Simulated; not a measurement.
# Thickness series of a NbC/AlN/NbC junction, part 5 of 6

Aim: the conductance of NbC/AlN/NbC junctions as the barrier thickens. Both electrodes are NbC rock salt(111); the barrier is AlN wurtzite(0001) (whole bilayers). In the first transport cell, after relaxation, the nearest pair of electrode and barrier is C–N at 3.19 Å, at a slant, too long for a bond, at the lower face and C–Al at 2.06 Å, along the normal, at the upper one. A gap without bonds adds to the barrier. All share a net of side 3.182 Å, which strains the lower electrode by +0.0 % and the barrier by +1.7 %, against typed lattice constants near PBE's. The first steps treat the bulk electrodes alone.

PBE DFT, plane waves, PAW files (the session's first sound run).

So far, transmission at the Fermi level (a spin, zone mean): step 4 (the open system: T(E)) 0.0182; step 5 (conductance, atomic planes in the barrier 4, gap between the electrodes 7.47 Å) 0.306; step 6 (conductance on a fine mesh, 38 atoms) 0.0172. Also channels of the lower lead: step 4 1.33; step 6 1.27.

## 7. Conductance on a fine mesh, atomic planes in the barrier 12, gap between the electrodes 17.2 Å

Level of this step: PBE DFT, plane waves, PAW files; ballistic transmission by layer matching between semi-infinite leads.

System of this step: NbC/AlN/NbC. The cell holds 42 atoms: 16 C, 14 Nb, 6 N and 6 Al. Cell: a = 3.182 Å, b = 3.182 Å, c = 66.771 Å, α = 90.0°, β = 90.0°, γ = 120.0°. Regions: left electrode, 15 atoms (8 C and 7 Nb); barrier, 12 atoms (6 N and 6 Al); right electrode, 15 atoms (8 C and 7 Nb). Vacuum lies along c.

Barrier layers are added or taken out in the middle, and the relaxed faces stay.

input.yaml

```yaml
crystal:
  lattice:
    - [3.182, 0.0, 0.0]
    - [-1.591, 2.7556928348, 0.0]
    - [0.0, 0.0, 66.7712105021]
  atoms:
    - { symbol: C, position: [0.66666667, 0.33333333, 0.1048356013] }
    - { symbol: Nb, position: [0.0, 0.0, 0.1241790543] }
    - { symbol: C, position: [0.33333333, 0.66666667, 0.1435225072] }
    - { symbol: Nb, position: [0.66666667, 0.33333333, 0.1628659602] }
    - { symbol: C, position: [0.0, 0.0, 0.1822094132] }
    - { symbol: Nb, position: [0.33333333, 0.66666667, 0.2015528662] }
    - { symbol: C, position: [0.66666667, 0.33333333, 0.2208963192] }
    - { symbol: Nb, position: [0.0, 0.0, 0.2402397722] }
    - { symbol: C, position: [0.33333333, 0.66666667, 0.2595832252] }
    - { symbol: Nb, position: [0.66666667, 0.33333333, 0.2789266782] }
    - { symbol: C, position: [0.0, 0.0, 0.2982701312] }
    - { symbol: Nb, position: [0.33333333, 0.66666667, 0.3176135842] }
    - { symbol: C, position: [0.66666667, 0.33333333, 0.3369570372] }
    - { symbol: Nb, position: [0.0, 0.0, 0.3563004902] }
    - { symbol: C, position: [0.33333333, 0.66666667, 0.3710091386] }
    - { symbol: "N", position: [0.66666667, 0.33333333, 0.4099815848] }
    - { symbol: Al, position: [0.0, 0.0, 0.413908547] }
    - { symbol: "N", position: [0.0, 0.0, 0.4439572437] }
    - { symbol: Al, position: [0.66666667, 0.33333333, 0.4506922481] }
    - { symbol: "N", position: [0.66666667, 0.33333333, 0.4799724788] }
    - { symbol: Al, position: [0.0, 0.0, 0.4876946364] }
    - { symbol: "N", position: [0.0, 0.0, 0.5167924706] }
    - { symbol: Al, position: [0.66666667, 0.33333333, 0.523527475] }
    - { symbol: "N", position: [0.66666667, 0.33333333, 0.5528077057] }
    - { symbol: Al, position: [0.0, 0.0, 0.5605298633] }
    - { symbol: "N", position: [0.0, 0.0, 0.5896276974] }
    - { symbol: Al, position: [0.66666667, 0.33333333, 0.5976970909] }
    - { symbol: C, position: [0.66666667, 0.33333333, 0.6286084507] }
    - { symbol: Nb, position: [0.0, 0.0, 0.6436995098] }
    - { symbol: C, position: [0.33333333, 0.66666667, 0.6630429628] }
    - { symbol: Nb, position: [0.66666667, 0.33333333, 0.6823864158] }
    - { symbol: C, position: [0.0, 0.0, 0.7017298688] }
    - { symbol: Nb, position: [0.33333333, 0.66666667, 0.7210733218] }
    - { symbol: C, position: [0.66666667, 0.33333333, 0.7404167748] }
    - { symbol: Nb, position: [0.0, 0.0, 0.7597602278] }
    - { symbol: C, position: [0.33333333, 0.66666667, 0.7791036808] }
    - { symbol: Nb, position: [0.66666667, 0.33333333, 0.7984471338] }
    - { symbol: C, position: [0.0, 0.0, 0.8177905868] }
    - { symbol: Nb, position: [0.33333333, 0.66666667, 0.8371340398] }
    - { symbol: C, position: [0.66666667, 0.33333333, 0.8564774928] }
    - { symbol: Nb, position: [0.0, 0.0, 0.8758209457] }
    - { symbol: C, position: [0.33333333, 0.66666667, 0.8951643987] }
kpoints:
  mp_grid: { grid: [12, 12, 1] }
scf:
  occupations: { method: fermi_dirac, width: 0.1 }
  max_iter: 150
hamiltonian:
  xc: pbe
output:
  transmission:
    kmesh: [30, 30]
    e_range: [-0.26, 0.27]
    de: 0.0375
    leads: [[6, 8], [34, 36]]
```

On the command line:

```
$ dft run input.yaml --threads 4 --pin off --max-ram 10240MiB --backend cpu --events-out ev --progress --plain --runs-dir out
```

Numbers of over 12 decimals in the logs are rounded to 6 here.

Log:

```text
[...]
Crystal: 42 atoms, lattice volume = 585.491 Å³
Basis set: ecut = 420 eV, 11503 PW (Γ)
Bands: 189, of which v1, the nominal top of the filled ones, is band 147 counted from 1 (146 counted from 0)
Symmetry: 6 space group operations
[...]
k-points: 19 of 144 (time reversal used)
[...]
channels       : 1.273333e0 a spin
[...]
slowest decay  : 0.1748 /Å at (0.3333, 0.3000)
[...]
filled         : 1.8 meV under the level at which it is neutral
    channels       : 1.286667e0 a spin
[...]
slowest decay  : 0.1776 /Å at (0.3333, 0.3000)
  junction   : crystal 0 to crystal 1, 15.93 to 50.61 Å
    transmission   : 2.177051e-3 a spin
[...]
resistance     : 4.7210e-1 Ω µm² beyond half of each lead's own
[key lines of the parts left out:]
SCF converged after 17 iterations
Free energy (F): -73294.157297 eV
Fermi energy:    10.335459 eV
```

Run time: 5.1 min. Hardware: 4 threads of Arm Neoverse V1, shared host; peak memory 3.2 GiB.

One spin. Table of transmission, zone mean by energy, zero at the Fermi level:

| energy (eV) | transmission, zone mean |
| --- | --- |
| -0.260 | 0.00353 |
| -0.223 | 0.00327 |
| -0.185 | 0.00347 |
| -0.147 | 0.00246 |
| -0.110 | 0.00295 |
| -0.072 | 0.00376 |
| -0.035 | 0.00311 |
| 0.003 | 0.00218 |
| 0.040 | 0.00176 |
| 0.077 | 0.00150 |
| 0.115 | 7.2e-4 |
| 0.152 | 5.8e-4 |
| 0.190 | 5.0e-4 |
| 0.228 | 4.4e-4 |
| 0.265 | 4.0e-4 |

G = 2.1e12 S/m² (1/G = 0.473 Ω µm²), 0.12 times the step before of this kind. The largest error estimate is 144 %, from the leads' potential steps. In the worse lead the potential repeats within 64 meV, which the program flags as too much for a lead, so G carries that doubt.

## 8. Side by side

Times are for 4 threads of Arm Neoverse V1, shared host. The series side by side:

| no. | gap between the electrodes (Å) | junction conductance (S/m²) | resistance-area product beyond the leads (Ω um²) | time | memory (GiB) |
| --- | --- | --- | --- | --- | --- |
| 1 | 7.47 | 2.75e14 | 0.002742 | 3.2 min | 2.5 |
| 2 | 12.34 | 1.74e13 | 0.05661 | 4.1 min | 2.8 |
| 3 | 17.2 | 2.11e12 | 0.4721 | 5.1 min | 3.2 |

The runs together. The transmission, zone mean by energy, zero at the Fermi level:

| energy (eV) | 7.47 | 12.34 | 17.2 |
| --- | --- | --- | --- |
| -0.260 | 0.228 | 0.0455 | 0.00353 |
| -0.223 | 0.270 | 0.0528 | 0.00327 |
| -0.185 | 0.311 | 0.0409 | 0.00347 |
| -0.147 | 0.351 | 0.0338 | 0.00246 |
| -0.110 | 0.387 | 0.0332 | 0.00295 |
| -0.072 | 0.386 | 0.0252 | 0.00376 |
| -0.035 | 0.348 | 0.0218 | 0.00311 |
| 0.003 | 0.306 | 0.0172 | 0.00218 |
| 0.040 | 0.278 | 0.0160 | 0.00176 |
| 0.077 | 0.223 | 0.0255 | 0.00150 |
| 0.115 | 0.154 | 0.0131 | 7.2e-4 |
| 0.152 | 0.114 | 0.00484 | 5.8e-4 |
| 0.190 | 0.0903 | 0.00392 | 5.0e-4 |
| 0.228 | 0.0753 | 0.00341 | 4.4e-4 |
| 0.265 | 0.0654 | 0.00313 | 4.0e-4 |

## 9. Decay with thickness

This step: Fit of the logarithm of the conductance against the barrier's thickness, from PBE DFT, plane waves, PAW files.

No new run: the logarithm is fitted against the thickness.

This step gave:

```yaml
decay_constant_of_the_conductance: 0.5 Å⁻¹
r_m_s_misfit_of_ln_g: 0.15
```

From the end points alone, β = ln(2.75e+14 / 2.11e+12) / 9.73 Å = 4.87 / 9.73 Å = 0.50 Å⁻¹. One end point carries an error estimate of 144 %; a factor of 2.4 on it would move β by 0.09 Å⁻¹.

## 10. A check of the settings, 38 atoms

This step: PBE DFT, plane waves, PAW files; ballistic transmission by layer matching between semi-infinite leads; changed: hamiltonian.hubbard = {"sites": [{"species": "Nb", "l": "d", "u_eff": 40.0}]}.

System of this step: NbC/AlN/NbC. The cell holds 38 atoms: 16 C, 14 Nb, 4 N and 4 Al. Cell: a = 3.182 Å, b = 3.182 Å, c = 61.908 Å, α = 90.0°, β = 90.0°, γ = 120.0°. Regions: left electrode, 15 atoms (8 C and 7 Nb); barrier, 8 atoms (4 N and 4 Al); right electrode, 15 atoms (8 C and 7 Nb). Vacuum lies along c.

The setting was drawn as a possible misstep, on purpose. Where the input is shown as a difference, that is against the step before, not the twin.

input.yaml

```yaml
crystal:
  lattice:
    - [3.182, 0.0, 0.0]
    - [-1.591, 2.7556928348, 0.0]
    - [0.0, 0.0, 61.9079142359]
  atoms:
    - { symbol: C, position: [0.66666667, 0.33333333, 0.1130711652] }
    - { symbol: Nb, position: [0.0, 0.0, 0.1339341807] }
    - { symbol: C, position: [0.33333333, 0.66666667, 0.1547971961] }
    - { symbol: Nb, position: [0.66666667, 0.33333333, 0.1756602116] }
    - { symbol: C, position: [0.0, 0.0, 0.1965232271] }
    - { symbol: Nb, position: [0.33333333, 0.66666667, 0.2173862425] }
    - { symbol: C, position: [0.66666667, 0.33333333, 0.238249258] }
    - { symbol: Nb, position: [0.0, 0.0, 0.2591122734] }
    - { symbol: C, position: [0.33333333, 0.66666667, 0.2799752889] }
    - { symbol: Nb, position: [0.66666667, 0.33333333, 0.3008383043] }
    - { symbol: C, position: [0.0, 0.0, 0.3217013198] }
    - { symbol: Nb, position: [0.33333333, 0.66666667, 0.3425643352] }
    - { symbol: C, position: [0.66666667, 0.33333333, 0.3634273507] }
    - { symbol: Nb, position: [0.0, 0.0, 0.3842903662] }
    - { symbol: C, position: [0.33333333, 0.66666667, 0.400154481] }
    - { symbol: "N", position: [0.66666667, 0.33333333, 0.4421884833] }
    - { symbol: Al, position: [0.0, 0.0, 0.4464239356] }
    - { symbol: "N", position: [0.0, 0.0, 0.478833166] }
    - { symbol: Al, position: [0.66666667, 0.33333333, 0.4860972517] }
    - { symbol: "N", position: [0.66666667, 0.33333333, 0.5176776478] }
    - { symbol: Al, position: [0.0, 0.0, 0.5260064344] }
    - { symbol: "N", position: [0.0, 0.0, 0.5573901053] }
    - { symbol: Al, position: [0.66666667, 0.33333333, 0.5660934056] }
    - { symbol: C, position: [0.66666667, 0.33333333, 0.5994330673] }
    - { symbol: Nb, position: [0.0, 0.0, 0.6157096338] }
    - { symbol: C, position: [0.33333333, 0.66666667, 0.6365726493] }
    - { symbol: Nb, position: [0.66666667, 0.33333333, 0.6574356648] }
    - { symbol: C, position: [0.0, 0.0, 0.6782986802] }
    - { symbol: Nb, position: [0.33333333, 0.66666667, 0.6991616957] }
    - { symbol: C, position: [0.66666667, 0.33333333, 0.7200247111] }
    - { symbol: Nb, position: [0.0, 0.0, 0.7408877266] }
    - { symbol: C, position: [0.33333333, 0.66666667, 0.761750742] }
    - { symbol: Nb, position: [0.66666667, 0.33333333, 0.7826137575] }
    - { symbol: C, position: [0.0, 0.0, 0.8034767729] }
    - { symbol: Nb, position: [0.33333333, 0.66666667, 0.8243397884] }
    - { symbol: C, position: [0.66666667, 0.33333333, 0.8452028039] }
    - { symbol: Nb, position: [0.0, 0.0, 0.8660658193] }
    - { symbol: C, position: [0.33333333, 0.66666667, 0.8869288348] }
kpoints:
  mp_grid: { grid: [12, 12, 1] }
scf:
  occupations: { method: fermi_dirac, width: 0.1 }
  max_iter: 150
hamiltonian:
  xc: pbe
  hubbard: { sites: [{ species: Nb, l: d, u_eff: 40.0 }] }
output:
  transmission:
    kmesh: [12, 12]
    e_range: [-2, 3]
    de: 0.1
    leads: [[6, 8], [30, 32]]
  dos: { projected: true, e_range: [-6, 5], de: 0.05 }
  write_potential: true
  write_density: true
  volumetric_format: npy
```

Log:

```text
C: projections on atomic orbitals take those of the free atom [He] 2s2 2p2, of charge +0.00 (hamiltonian.pseudopotentials.projection_atoms); the dataset's partial waves leave at most 3.7e-9 of an orbital's norm unspanned inside its sphere
Nb: projections on atomic orbitals take those of the free atom [Ar 3d10] 4s2 4p6 4d4 5s1, of charge +0.00 (hamiltonian.pseudopotentials.projection_atoms); the dataset's partial waves leave at most 4.9e-6 of an orbital's norm unspanned inside its sphere
N: projections on atomic orbitals take those of the free atom [He] 2s2 2p3, of charge +0.00 (hamiltonian.pseudopotentials.projection_atoms); the dataset's partial waves leave at most 9.3e-9 of an orbital's norm unspanned inside its sphere
Al: projections on atomic orbitals take those of the free atom [Ne] 3s2 3p1, of charge +0.00 (hamiltonian.pseudopotentials.projection_atoms); the dataset's partial waves leave at most 3.3e-8 of an orbital's norm unspanned inside its sphere
Engine: dft, aarch64-unknown-linux-gnu
Pseudopotentials: kind: paw
Pseudopotential: C, paw, valence charge 4, recommended cutoff 420 eV (normal), C.paw
Pseudopotential: Nb, paw, valence charge 13, recommended cutoff 420 eV (normal), Nb.paw
Pseudopotential: N, paw, valence charge 5, recommended cutoff 420 eV (normal), N.paw
Pseudopotential: Al, paw, valence charge 3, recommended cutoff 420 eV (normal), Al.paw
Functional definition: PBE
  parameter kappa = 0.804
  parameter beta = 0.066725
  exchange = pbe_x(kappa = kappa, mu = beta*pi^2/3)
  correlation = pbe_c(beta = beta)
Crystal: 38 atoms, lattice volume = 542.847 Å³
Basis set: ecut = 420 eV, 10695 PW (Γ)
Bands: 177, of which v1, the nominal top of the filled ones, is band 139 counted from 1 (138 counted from 0)
Symmetry: 6 space group operations
Space group: P3m1 (ITA 156), of the structure as read, at distance tolerance 8.2e-5 Å
k-points: 19 of 144 (time reversal used)
Non-local potential: C, projectors of the file, l = 0: 2, l = 1: 2, l = 2: 1
Non-local potential: Nb, projectors of the file, l = 0: 3, l = 1: 2, l = 2: 2, l = 3: 1
Non-local potential: N, projectors of the file, l = 0: 2, l = 1: 2, l = 2: 1
Non-local potential: Al, projectors of the file, l = 0: 2, l = 1: 2, l = 2: 1
PAW form: soft (Blöchl's): semilocal exchange-correlation on the pseudo side does not see the compensation charge
PAW one-centre angular grid: C, 110 points (default); XC on 64 Gauss nodes
PAW one-centre angular grid: Nb, 590 points (default); XC on 64 Gauss nodes
PAW one-centre angular grid: N, 110 points (default); XC on 64 Gauss nodes
PAW one-centre angular grid: Al, 110 points (default); XC on 64 Gauss nodes
Initial density: superposition of atomic densities (neutral atoms: chi_scale 0, normalization atom)
Initial wavefunctions: pseudopotential atomic-orbital guess
Functional: x = pbe(κ = 0.804, μ = 0.219515), c = pbe(β = 0.066725)
SCF iter   1: F=—  HF=-70946.988423 eV  |F-HF|=—  |Δ(HF+E_count)|=         —  Δρ=2.50e-1  dr2=9.35e2  ethr=3.10e-3  ⟨swp⟩=9.3  Hψ=17536  notcnv=0  defer=129
preconditioner: auto → LDOS  [metal: Δε(μ)=0.026 eV  Ē_g=11.885 eV  σ=0.100 eV  W_gap=0.06  n_scr=150 (ndim 8)  ℏωp=20.5 eV  f_vac=0.186  D(μ)=6.59/eV (n_scr^D=28)  β→1.0]
SCF iter   2: F=—  HF=-71059.550421 eV  |F-HF|=—  |Δ(HF+E_count)|=    1.13e2  Δρ=2.38e-1  dr2=1.69e4  ethr=3.10e-3  ⟨swp⟩=20.8  Hψ=32774  notcnv=0  defer=515  recentre
SCF iter   3: F=—  HF=-70959.266367 eV  |F-HF|=—  |Δ(HF+E_count)|=    1.00e2  Δρ=1.66e-1  dr2=1.29e4  ethr=3.10e-3  ⟨swp⟩=17.7  Hψ=29017  notcnv=0  defer=344
SCF iter   4: F=—  HF=-70935.216112 eV  |F-HF|=—  |Δ(HF+E_count)|=    2.41e1  Δρ=1.92e-1  dr2=7.71e3  ethr=3.10e-3  ⟨swp⟩=25.4  Hψ=36127  notcnv=0  defer=318
SCF iter   5: F=—  HF=-70940.296407 eV  |F-HF|=—  |Δ(HF+E_count)|=    5.08e0  Δρ=1.80e-1  dr2=1.86e4  ethr=3.10e-3  ⟨swp⟩=26.2  Hψ=43622  notcnv=0  defer=228  recentre
SCF iter   6: F=—  HF=-72227.941275 eV  |F-HF|=—  |Δ(HF+E_count)|=    1.29e3  Δρ=4.62e-1  dr2=1.96e5  ethr=3.10e-3  ⟨swp⟩=37.9  Hψ=89271  notcnv=0  defer=458
SCF iter   7: F=—  HF=-71065.943574 eV  |F-HF|=—  |Δ(HF+E_count)|=    1.16e3  Δρ=2.88e-1  dr2=6.92e4  ethr=3.10e-3  ⟨swp⟩=12.4  Hψ=18530  notcnv=0  defer=357
SCF iter   8: F=—  HF=-71047.619924 eV  |F-HF|=—  |Δ(HF+E_count)|=    1.83e1  Δρ=2.35e-1  dr2=2.07e4  ethr=3.10e-3  ⟨swp⟩=33.2  Hψ=66948  notcnv=0  defer=274
SCF iter   9: F=—  HF=-71095.742273 eV  |F-HF|=—  |Δ(HF+E_count)|=    4.81e1  Δρ=2.11e-1  dr2=1.52e4  ethr=3.10e-3  ⟨swp⟩=23.1  Hψ=34200  notcnv=0  defer=295
SCF iter  10: F=—  HF=-70999.702862 eV  |F-HF|=—  |Δ(HF+E_count)|=    9.60e1  Δρ=1.33e-1  dr2=5.32e3  ethr=3.10e-3  ⟨swp⟩=17.9  Hψ=27882  notcnv=0  defer=331
SCF iter  11: F=—  HF=-70954.114834 eV  |F-HF|=—  |Δ(HF+E_count)|=    4.56e1  Δρ=1.05e-1  dr2=8.11e2  ethr=3.10e-3  ⟨swp⟩=22.7  Hψ=29540  notcnv=0  defer=355
SCF iter  12: F=—  HF=-70976.881000 eV  |F-HF|=—  |Δ(HF+E_count)|=    2.28e1  Δρ=8.73e-2  dr2=3.01e2  ethr=3.10e-3  ⟨swp⟩=16.5  Hψ=22918  notcnv=0  defer=311
SCF iter  13: F=—  HF=-71014.686409 eV  |F-HF|=—  |Δ(HF+E_count)|=    3.78e1  Δρ=1.07e-1  dr2=2.37e3  ethr=3.10e-3  ⟨swp⟩=10.6  Hψ=12114  notcnv=0  defer=340  recentre
SCF iter  14: F=—  HF=-71011.876238 eV  |F-HF|=—  |Δ(HF+E_count)|=    2.81e0  Δρ=8.38e-2  dr2=2.99e2  ethr=3.10e-3  ⟨swp⟩=7.9  Hψ=8107  notcnv=0  defer=307
SCF iter  15: F=—  HF=-71043.394792 eV  |F-HF|=—  |Δ(HF+E_count)|=    3.15e1  Δρ=8.87e-2  dr2=2.47e2  ethr=3.10e-3  ⟨swp⟩=11.3  Hψ=13379  notcnv=0  defer=338
SCF iter  16: F=—  HF=-71063.113140 eV  |F-HF|=—  |Δ(HF+E_count)|=    1.97e1  Δρ=6.25e-2  dr2=7.01e2  ethr=3.10e-3  ⟨swp⟩=13.4  Hψ=19967  notcnv=0  defer=339  recentre
SCF iter  17: F=—  HF=-71059.614428 eV  |F-HF|=—  |Δ(HF+E_count)|=    3.50e0  Δρ=9.11e-2  dr2=1.41e3  ethr=3.10e-3  ⟨swp⟩=10.6  Hψ=11017  notcnv=0  defer=317
SCF iter  18: F=—  HF=-71060.270813 eV  |F-HF|=—  |Δ(HF+E_count)|=   6.56e-1  Δρ=3.18e-2  dr2=2.97e1  ethr=3.10e-3  ⟨swp⟩=14.8  Hψ=15039  notcnv=0  defer=278
```

Run time: 10 min. Hardware: 4 threads; peak memory 3.7 GiB.

Residual by cycle:

cycle, log10 residual and a bar from the least value:
```
        1        3.0 ############
        3        4.1 #####################
        4        3.9 ###################
        6        5.3 ##############################
        7        4.8 ##########################
        9        4.2 #####################
       10        3.7 ##################
       12        2.5 ########
       13        3.4 ###############
       15        2.4 #######
       16        2.8 ###########
       18        1.5
```

The run was cut off at its time limit.

After 18 cycles the residual stands at 30.

The fault put into the input: an enormous or negative U (hamiltonian.hubbard).

[end of part 5 of 6]

[Logs are printed without paths, hosts, clocks, repeated set-up lines and the standing remarks that a program may print on its own settings, such as how far it seeks lower states.]

[Hosts, paths, dates, database ids (printed as entryN), source tags and the programs' standing remarks are cut or masked in the printed files.]
